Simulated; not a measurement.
# Alpha-Al2Se3 ferroelectric layer bilayer (AA) in a perpendicular field, part 2 of 4

What dipole does a perpendicular field induce in the alpha-Al2Se3 ferroelectric layer bilayer (AA), and does the gap follow? A positive field points along +c.

Plane-wave DFT, PBE-D4, built-in PAW (the session's first sound run).

So far. Step 2 (Relaxing the slab): The lattice constant a goes from 3.790 to 3.736 Å.

### 3. Atoms held, field 0, start network

A sawtooth potential applies the field, turning back in the middle of the vacuum. With the dipole correction the typed value is the field outside the slab. The induced dipole is small, so the SCF threshold is tight.

The cell differs from the one that the last finished run ended in (c 63.624 → 34.317 Å).

Input file input.yaml:

```yaml
crystal:
  lattice:
    - [3.7361480103, 0.0, 0.0]
    - [-1.8680740051, 3.2355990892, 0.0]
    - [0.0, 0.0, 34.3168381904]
  atoms:
    - { symbol: Se, position: [0.0, 0.0, 0.2622619237] }
    - { symbol: Al, position: [0.3333333333, 0.6666666667, 0.29548958] }
    - { symbol: Se, position: [0.3333333333, 0.6666666667, 0.3628817223] }
    - { symbol: Al, position: [0.6666666667, 0.3333333333, 0.408453978] }
    - { symbol: Se, position: [0.0, 0.0, 0.4444552263] }
    - { symbol: Se, position: [0.0, 0.0, 0.555451148] }
    - { symbol: Al, position: [0.3333333333, 0.6666666667, 0.5886643495] }
    - { symbol: Se, position: [0.3333333333, 0.6666666667, 0.6560827678] }
    - { symbol: Al, position: [0.6666666667, 0.3333333333, 0.7016955086] }
    - { symbol: Se, position: [0.0, 0.0, 0.7377380763] }
kpoints:
  mp_grid: { grid: [12, 12, 1] }
  band_path:
    path: [[0, 0, 0], [0.5, 0, 0], [0.33333333, 0.33333333, 0], [0, 0, 0]]
    npoints: 16
hamiltonian:
  xc: pbe
  dispersion: d4
scf:
  occupations: { method: fermi_dirac, width: 0.05 }
  convergence: { dr2_threshold: 1.0e-10 }
efield:
  axis: 3
  dipole_correction: true
  ramp_position: 0.97
  ramp_width: 0.06
  amplitude: 0
output:
  dos: { projected: true, e_range: [-6, 5] }
  bader: true
  write_potential: true
  write_density: true
  volumetric_format: npy
  elf: true
```

Launch:

```bash
> dft run input.yaml --threads 4 --pin off --max-ram 12288MiB --backend cpu --events-out ev --progress --plain --runs-dir out
```

Numbers of over 12 decimals in the logs are rounded to 6 here.

What it wrote:

```text
[...]
Crystal: 10 atoms, lattice volume = 414.845 Å³
Basis set: ecut = 420 eV, 8143 PW (Γ)
Bands: 65, of which v1, the nominal top of the filled ones, is band 54 counted from 1 (53 counted from 0)
Symmetry: 6 space group operations
[...]
k-points: 19 of 144 (time reversal used)
[...]
SCF iter   1: F=—  HF=-34975.857790 eV  |F-HF|=—  |Δ(HF+E_count)|=         —  Δρ=2.31e-3  dr2=5.28e-1  ethr=1.77e-3  p=-0.034 e·Å  D=-1.49e-2 V/Å  ΔV_dip=0.51 eV  dr2_dipole=4.86e-1  V_vac-E_F(+/−)=5.01/4.50 eV  ⟨swp⟩=9.4  Hψ=5476  notcnv=0  defer=4
efield: sawtooth ramp at fractional position 0.9700 (set: `efield.ramp_position`, or a place that a band, a saddle search or an elastic batch's reference lends), width 0.0600; the density the first Hamiltonian is built on has a dipole p = -0.034 e·Å; the dipole correction subtracts the counter field D = -1.49e-2 V/Å, which shifts the + side's vacuum level by +0.51 eV against the − side's; the planar-averaged density in the ramp window peaks in size at 6.0e-6 e/Å³
[...]
SCF iter   2: F=—  HF=-34976.108803 eV  |F-HF|=—  |Δ(HF+E_count)|=   2.51e-1  Δρ=1.01e-2  dr2=2.56e1  ethr=4.88e-4  p=-0.314 e·Å  D=-1.37e-1 V/Å  ΔV_dip=4.71 eV  dr2_dipole=2.32e1  V_vac-E_F(+/−)=6.95/2.25 eV  ⟨swp⟩=4.3  Hψ=1903  notcnv=0  defer=78  recentre
[...]
SCF iter  21: F=-34975.740895 eV  HF=-34975.740895 eV  |F-HF|=2.91e-11  |Δ(HF+E_count)|=  8.73e-11  Δρ=4.86e-8  dr2=1.05e-11  ethr=1.00e-12  p=-0.214 e·Å  D=-9.34e-2 V/Å  ΔV_dip=3.21 eV  dr2_dipole=1.20e-12  V_vac-E_F(+/−)=6.29/3.08 eV  ⟨swp⟩=14.8  Hψ=4547  notcnv=0
SCF 1 converged in 21 iterations: F = -34975.740895 eV  dr2 = 1.05e-11
[...]
NSCF: frozen V_eff on 49 k-points
efield: sawtooth ramp at fractional position 0.9700 (kept from the solve that this one continues, or follows in the run), width 0.0600; the density the first Hamiltonian is built on has a dipole p = -0.214 e·Å; the dipole correction subtracts the counter field D = -9.34e-2 V/Å, which shifts the + side's vacuum level by +3.21 eV against the − side's; the planar-averaged density in the ramp window peaks in size at 2.4e-6 e/Å³
[...]
SCF converged after 21 iterations
Free energy (F): -34975.740895 eV
[...]
Internal energy: -34975.736815 eV  (E = F + TS)
E sigma→0 (E₀):  -34975.738855 eV
Entropy (-TS):   -0.004080 eV (-0.408 meV/atom)
Fermi energy:    2.127889 eV
Dipole field:    D = -0.093405 V/Å  (p = -0.214139 e·Å, saw-weighted, corrected)
Work function:   Φ+ = 6.2859 eV   Φ− = 3.0805 eV
Levels:          The Fermi level and band energies are counted from a zero that moves with the ramp; work functions are not
[...]
--- Band table (eV; the first three rows and the last of 19) ---
  k-point 0: bands = [... 50 lower, 1.5123, 1.5123, 1.9586, 1.9586, 2.4457, 3.6429, 4.0320, 4.5927, ... 7 higher]
  k-point 1: bands = [... 50 lower, 1.1399, 1.3160, 1.6114, 2.0025, 2.8606, 4.0255, 4.4121, 4.5797, ... 7 higher]
  k-point 2: bands = [... 50 lower, 0.7852, 0.9437, 1.1600, 1.9768, 3.3106, 4.0334, 4.5108, 4.8120, ... 7 higher]
  k-point 18: bands = [... 50 lower, -0.7587, -0.0124, 0.1789, 1.5589, 2.6698, 3.7731, 4.1081, 5.1933, ... 7 higher]
--- Bader charges: 10 sites ---
  site symbol  charge [e]  shift [e]
     0     Se     -1.4375     0.0005
     1     Al      2.0989     0.0005
     2     Se     -1.4597     0.0006
     3     Al      2.1139     0.0012
     4     Se     -1.3264     0.0005
     5     Se     -1.4292     0.0005
     6     Al      2.0996     0.0005
     7     Se     -1.4567     0.0006
     8     Al      2.1137     0.0011
     9     Se     -1.3166     0.0005
  estimated error of the sums over rays = 4.9e-4 e
```

Elapsed: 48 s, on 4 threads of Intel Xeon Platinum 8375C at 2.90GHz (Ice Lake), shared host; peak memory 1.5 GiB.

Numbers from this step:

```yaml
energy_at_zero_smearing: -34975.7389 eV
dipole_along_the_normal: -0.2141 e·Å
gap_along_the_path: 0.1938 eV
smallest_direct_gap_along_the_path: 0.4872 eV
step_between_the_vacuum_levels: 3.205 eV
ionisation_energy_upper_face: 6.408 eV
electron_affinity_upper_face: 6.214 eV
ionisation_energy_lower_face: 3.202 eV
gap_the_smaller_of_path_and_mesh: 0.1938 eV
```

Running mean over a fixed 2.7 Å (it still follows the layers) of the planar mean; the ramp of the sawtooth is left out. Table of electron's electrostatic potential energy less the Fermi level by z:

z (Å), electron's electrostatic potential energy less the Fermi level (eV) and a bar from the least value:
```
        4       3.08 ######################
        5       3.08 ######################
        6       3.04 ######################
        7       2.26 ###################
        8      -0.91 ###########
        9      -4.63 #
       10      -5.18 
       11      -3.35 #####
       12      -2.61 #######
       13      -3.92 ###
       14      -4.80 #
       15      -3.52 ####
       16      -0.17 #############
       17       2.51 ####################
       18       0.72 ###############
       19      -3.03 ######
       20      -3.86 ###
       21      -2.03 ########
       22      -1.17 ##########
       23      -2.36 #######
       24      -3.35 #####
       25      -2.21 ########
       26       1.13 #################
       27       4.66 ##########################
       28       6.18 ##############################
       29       6.28 ##############################
       30       6.29 ##############################
       31       6.29 ##############################
```

The density of states has structure finer than the step of the table below, so its rows give means over 0.25 eV, whole bins alone (the curve runs from -6 to 2.05 eV). Peaks (eV: height): -5.830: 10.8, -4.430: 21.8, -4.370: 15.2, -3.020: 8.83, -2.060: 25.4, -1.040: 10.9, -0.680: 13.6.

The density of states by energy, zero at the Fermi level of the run, which the smearing sets inside the gap; means over each step:

| energy (eV) | density of states (states/eV a cell) |
| --- | --- |
| -5.75 | 6.27 |
| -5.50 | 4.21 |
| -5.25 | 5.42 |
| -5.00 | 4.22 |
| -4.75 | 3.89 |
| -4.50 | 7.68 |
| -4.25 | 7.35 |
| -4.00 | 6.77 |
| -3.75 | 7.35 |
| -3.50 | 5.81 |
| -3.25 | 5.06 |
| -3.00 | 6.21 |
| -2.75 | 6.67 |
| -2.50 | 5.45 |
| -2.25 | 6.14 |
| -2.00 | 8.56 |
| -1.75 | 3.58 |
| -1.50 | 2.81 |
| -1.25 | 2.70 |
| -1.00 | 4.75 |
| -0.75 | 4.81 |
| -0.50 | 2.93 |
| -0.25 | 1.44 |
| 0.00 | 0.155 |
| 0.25 | 0.784 |
| 0.50 | 1.55 |
| 0.75 | 3.05 |
| 1.00 | 2.38 |
| 1.25 | 3.16 |
| 1.50 | 3.57 |
| 1.75 | 3.79 |

Projected DOS per atom over height of the atomic layer and energy from the Fermi level. Layers: Se Al Se Al Se Se Al Se Al Se from below.

Ten even steps from '_' (0.00 states/eV) to '@' (2.59 states/eV), each cell a mean:
```
..::....__..::__..__
..==....____________
..==__..____________
..--__..____________
..::__..____________
____________________
______________..__--
______________**__@@
______________--__%%
______________--__==
____::__==..__--..::
____**__@@::__==..--
____--__**--__--..::
____--__++**..--..::
____--..--**....__..
::__--..--++..::..::
++__==..::++..::....
**..::..::==::**::..
++..____....________
++..::..::__________
==..::__..____::::..
==::++::............
```
Columns: height of the atomic layer (Å) from 9 to 25.3 (not evenly spaced); rows upwards: energy from the Fermi level (eV) from -5.96 to 2.05.

The electronic bands at the labelled points (eV, zero at the Fermi level of the run, which the smearing sets inside the gap):

| point | band 51 | band 52 | band 53 | band 54 | band 55 | band 56 | band 57 | band 58 |
| --- | --- | --- | --- | --- | --- | --- | --- | --- |
| Γ | -0.62 | -0.62 | -0.17 | -0.17 | 0.32 | 1.51 | 1.90 | 2.46 |
| halfway | -1.73 | -1.56 | -1.01 | -0.28 | 0.86 | 1.58 | 2.13 | 2.33 |
| M | -2.13 | -2.05 | -1.03 | -0.59 | 0.07 | 0.59 | 1.09 | 1.52 |
| halfway | -2.64 | -2.05 | -1.58 | -0.67 | 0.63 | 1.36 | 2.04 | 2.18 |
| K | -2.89 | -2.14 | -1.95 | -0.57 | 0.54 | 1.65 | 1.98 | 3.07 |
| halfway | -2.17 | -1.39 | -1.05 | -0.78 | 1.55 | 1.90 | 2.62 | 2.66 |
| Γ | -0.62 | -0.62 | -0.17 | -0.17 | 0.32 | 1.51 | 1.90 | 2.46 |

Valence density in the ca plane at fractional y = 0.667, with atoms of Al and Se within 0.2 Å of it. It is the smooth field of the valence electrons, not physical close to the nuclei.

Ten steps, logarithmic in the rise over the least value, from '0' (0 e/Å³) to '9' (32 e/Å³), each cell a mean:
```
00000000000000000001111100000000001111110000
00000000000000000001111100000000001112110000
00000000000000000001111100000000001111110000
00000000000000000000111100001111100011000000
00000000000000000000011000112343210000000000
00000000000000000000000000123786210000000000
00000000000000000000000000124897310000000000
00000000000000000000000000123675210000000000
00000000000000000000011100112232110000000000
00000000000000000000111100001111100111100000
```
Columns run along c (16.0 Å, from fractional 0.05 to 0.51 of the cell), rows up along a (3.7 Å). Atoms in or near the plane, at fractional coordinates: Al at (0.30, 0.33), Se at (0.36, 0.33).

ELF in the ca plane at fractional y = 0.667, with atoms of Al and Se within 0.2 Å of it. It is the smooth field of the valence electrons, not physical close to the nuclei.

Ten even steps from '0' (0.00) to '9' (0.86), each cell a mean:
```
00000000000000013577787741112343336899887400
00000000000000024678877641000111236999987400
00000000000000013577788742123455335898876300
00000000000000001245678753457888733566654200
00000000000000000012466424788889852122221000
00000000000000000001232003998547851000000000
00000000000000000000120112998315861000000000
00000000000000000001242103998657851000000000
00000000000000000123567534788899842233321000
00000000000000001356778753356788633577664200
```
Columns run along c (16.0 Å, from fractional 0.05 to 0.51 of the cell), rows up along a (3.7 Å). Atoms in or near the plane, at fractional coordinates: Al at (0.30, 0.33), Se at (0.36, 0.33).

Electrostatic potential energy in the ca plane at fractional y = 0.667, with atoms of Al and Se within 0.2 Å of it. With pseudopotentials it is smooth inside the atoms' cores, unlike the true potential.

Ten even steps from '0' (-16 eV) to '9' (7 eV), each cell a mean:
```
99999999999999999987656778899988766666679999
99999999999999999987556788999998765565578999
99999999999999999987666778899888766666789999
99999999999999999998766446787656777778889999
99999999999999999998752001563000478889999999
99999999999999999998730120340131168899999999
99999999999999999998720440220352058999999999
99999999999999999998740110340120168899999999
99999999999999999998763002674001578888999999
99999999999999999988766556788767777777889999
```
Columns run along c (16.0 Å, from fractional 0.05 to 0.51 of the cell; values clipped at the 3rd and 97th percentile), rows up along a (3.7 Å). Atoms in or near the plane, at fractional coordinates: Al at (0.30, 0.33), Se at (0.36, 0.33).

The gap is 0.19 eV, with the valence edge 6.41 eV and the conduction edge 6.21 eV under the upper vacuum level.

### 4. Atoms held, field 0.03 V/Å

Edit input.yaml of step 3 so:

```diff
@@ -32,6 +32,4 @@
   ramp_width: 0.06
-  amplitude: 0
+  amplitude: 0.03
 output:
-  dos: { projected: true, e_range: [-6, 5] }
-  bader: true
   write_potential: true
@@ -39,2 +37 @@
   volumetric_format: npy
-  elf: true
```

What it wrote:

```text
[...]
Crystal: 10 atoms, lattice volume = 414.845 Å³
Basis set: ecut = 420 eV, 8143 PW (Γ)
Bands: 65, of which v1, the nominal top of the filled ones, is band 54 counted from 1 (53 counted from 0)
Symmetry: 6 space group operations
[...]
k-points: 19 of 144 (time reversal used)
[...]
k-point 0: bands = [... 50 lower, 1.5179, 1.5179, 1.9657, 1.9657, 2.4344, 3.6388, 4.0330, 4.5739, ... 7 higher]
  k-point 1: bands = [... 50 lower, 1.1475, 1.3220, 1.6185, 2.0094, 2.8488, 4.0199, 4.4085, 4.5624, ... 7 higher]
  k-point 2: bands = [... 50 lower, 0.7918, 0.9498, 1.1691, 1.9835, 3.2991, 4.0249, 4.4997, 4.8158, ... 7 higher]
  k-point 18: bands = [... 50 lower, -0.7548, -0.0053, 0.1758, 1.5678, 2.6627, 3.7641, 4.1136, 5.1982, ... 7 higher]
[key lines of the parts left out:]
SCF converged after 23 iterations
Free energy (F): -34975.735011 eV
Fermi energy:    2.127715 eV
Dipole field:    D = -0.077687 V/Å  (p = -0.178105 e·Å, saw-weighted, corrected)
```

The job ended after 28 s (4 threads; peak memory 1.4 GiB; 1.8 min of CPU time).

The dipole is -0.178 e·Å, 0.0360 e·Å from its value without field, and the gap 0.179 eV.

### 5. Single point, field -0.03 V/Å

Edit input.yaml of step 4 so:

```diff
@@ -32,3 +32,3 @@
   ramp_width: 0.06
-  amplitude: 0.03
+  amplitude: -0.03
 output:
```

What it wrote:

```text
[...]
Crystal: 10 atoms, lattice volume = 414.845 Å³
Basis set: ecut = 420 eV, 8143 PW (Γ)
Bands: 65, of which v1, the nominal top of the filled ones, is band 54 counted from 1 (53 counted from 0)
Symmetry: 6 space group operations
[...]
k-points: 19 of 144 (time reversal used)
[...]
k-point 0: bands = [... 50 lower, 1.5059, 1.5059, 1.9505, 1.9505, 2.4576, 3.6470, 4.0307, 4.6066, ... 7 higher]
  k-point 1: bands = [... 50 lower, 1.1316, 1.3093, 1.6034, 1.9947, 2.8730, 4.0312, 4.4136, 4.5966, ... 7 higher]
  k-point 2: bands = [... 50 lower, 0.7779, 0.9367, 1.1502, 1.9692, 3.3227, 4.0422, 4.5219, 4.8078, ... 7 higher]
  k-point 18: bands = [... 50 lower, -0.7632, -0.0203, 0.1823, 1.5492, 2.6776, 3.7828, 4.1020, 5.1879, ... 7 higher]
[key lines of the parts left out:]
SCF converged after 23 iterations
Free energy (F): -34975.747859 eV
Fermi energy:    2.127983 eV
Dipole field:    D = -0.109081 V/Å  (p = -0.250077 e·Å, saw-weighted, corrected)
```

Wall time 29 s (4 threads); peak memory 1.4 GiB.

The dipole is -0.250 e·Å, -0.0359 e·Å from its value without field, and the gap 0.210 eV.

### 6. Single point, field 0.15 V/Å

Edit input.yaml of step 5 so:

```diff
@@ -30,5 +30,5 @@
   dipole_correction: true
-  ramp_position: 0.97
-  ramp_width: 0.06
-  amplitude: -0.03
+  ramp_position: 0.9679
+  ramp_width: 0.0641
+  amplitude: 0.15
 output:
```

What it wrote:

```text
[...]
Crystal: 10 atoms, lattice volume = 414.845 Å³
Basis set: ecut = 420 eV, 8143 PW (Γ)
Bands: 65, of which v1, the nominal top of the filled ones, is band 54 counted from 1 (53 counted from 0)
Symmetry: 6 space group operations
[...]
k-points: 19 of 144 (time reversal used)
[...]
k-point 0: bands = [... 50 lower, 1.5350, 1.5350, 1.9885, 1.9885, 2.3935, 3.6226, 4.0309, 4.3861, ... 7 higher]
  k-point 1: bands = [... 50 lower, 1.1722, 1.3401, 1.6413, 2.0311, 2.8048, 3.9959, 4.3426, 4.4975, ... 7 higher]
  k-point 2: bands = [... 50 lower, 0.8128, 0.9687, 1.1998, 2.0046, 3.2564, 3.9918, 4.4473, 4.8221, ... 7 higher]
  k-point 18: bands = [... 50 lower, -0.7422, 0.0176, 0.1660, 1.5978, 2.6387, 3.7328, 4.1311, 5.2136, ... 7 higher]
[key lines of the parts left out:]
SCF converged after 23 iterations
Free energy (F): -34975.722322 eV
Fermi energy:    2.126580 eV
Dipole field:    D = -0.014486 V/Å  (p = -0.033210 e·Å, saw-weighted, corrected)
```

It took 30 s on 4 threads; peak memory 1.3 GiB; 2 min of CPU time.

The dipole is -0.0332 e·Å, 0.181 e·Å from its value without field, and the gap 0.131 eV.

### 7. Atoms held, field 0.25 V/Å

Edit input.yaml of step 6 so:

```diff
@@ -32,3 +32,3 @@
   ramp_width: 0.0641
-  amplitude: 0.15
+  amplitude: 0.25
 output:
```

What it wrote:

```text
[...]
Crystal: 10 atoms, lattice volume = 414.845 Å³
Basis set: ecut = 420 eV, 8143 PW (Γ)
Bands: 65, of which v1, the nominal top of the filled ones, is band 54 counted from 1 (53 counted from 0)
Symmetry: 6 space group operations
[...]
k-points: 19 of 144 (time reversal used)
[...]
k-point 0: bands = [... 50 lower, 1.5443, 1.5443, 2.0021, 2.0021, 2.3612, 3.6052, 3.9892, 4.1455, ... 7 higher]
  k-point 1: bands = [... 50 lower, 1.1880, 1.3502, 1.6551, 2.0440, 2.7690, 3.9576, 4.1672, 4.4699, ... 7 higher]
  k-point 2: bands = [... 50 lower, 0.8254, 0.9794, 1.2204, 2.0170, 3.2210, 3.9582, 4.3629, 4.6701, ... 7 higher]
  k-point 18: bands = [... 50 lower, -0.7349, 0.0315, 0.1593, 1.6178, 2.6216, 3.7097, 4.1414, 5.2227, ... 7 higher]
[key lines of the parts left out:]
SCF converged after 23 iterations
Free energy (F): -34975.725069 eV
Fermi energy:    2.124660 eV
Dipole field:    D = 0.038472 V/Å  (p = 0.088201 e·Å, saw-weighted, corrected)
```

Run time: 29 s. Hardware: 4 threads; peak memory 1.4 GiB.

The dipole is 0.0882 e·Å, 0.302 e·Å from its value without field, and the gap 0.099 eV.

### 8. Single point, field -0.25 V/Å

Edit input.yaml of step 7 so:

```diff
@@ -32,4 +32,6 @@
   ramp_width: 0.0641
-  amplitude: 0.25
+  amplitude: -0.25
 output:
+  dos: { projected: true, e_range: [-6, 5] }
+  bader: true
   write_potential: true
@@ -37 +39,2 @@
   volumetric_format: npy
+  elf: true
```

What it wrote:

```text
[...]
Crystal: 10 atoms, lattice volume = 414.845 Å³
Basis set: ecut = 420 eV, 8143 PW (Γ)
Bands: 65, of which v1, the nominal top of the filled ones, is band 54 counted from 1 (53 counted from 0)
Symmetry: 6 space group operations
[...]
k-points: 19 of 144 (time reversal used)
[...]
--- Bader charges: 10 sites ---
  site symbol  charge [e]  shift [e]
     0     Se     -1.4260     0.0005
     1     Al      2.1013     0.0005
     2     Se     -1.4602     0.0006
     3     Al      2.1157     0.0011
     4     Se     -1.3300     0.0005
     5     Se     -1.4265     0.0005
     6     Al      2.1004     0.0005
     7     Se     -1.4588     0.0006
     8     Al      2.1155     0.0011
     9     Se     -1.3314     0.0004
  estimated error of the sums over rays = 4.5e-4 e
[key lines of the parts left out:]
SCF converged after 19 iterations
Free energy (F): -34975.831400 eV
Fermi energy:    2.125073 eV
Dipole field:    D = -0.221000 V/Å  (p = -0.506660 e·Å, saw-weighted, corrected)
```

It took 47 s on 4 threads; peak memory 1.5 GiB.

The dipole is -0.507 e·Å, -0.293 e·Å from its value without field, and the gap 0.426 eV.

[end of part 2 of 4]

[Logs are printed without paths, hosts, clocks, repeated set-up lines and the standing remarks that a program may print on its own settings, such as how far it seeks lower states.]

[Hosts, paths, dates, database ids (printed as entryN), source tags and the programs' standing remarks are cut or masked in the printed files.]

[Maps of the electrostatic potential energy from the program leave out the sawtooth potential of an applied field or a dipole correction, so their vacuum need not be flat; planar profiles and work functions include it.]

[The density of states shown here was stored with 400 of the rows of the run's finer table, so its peaks can read low, often by over a quarter, or be missed, and its means over a window can be off by a tenth or more.]
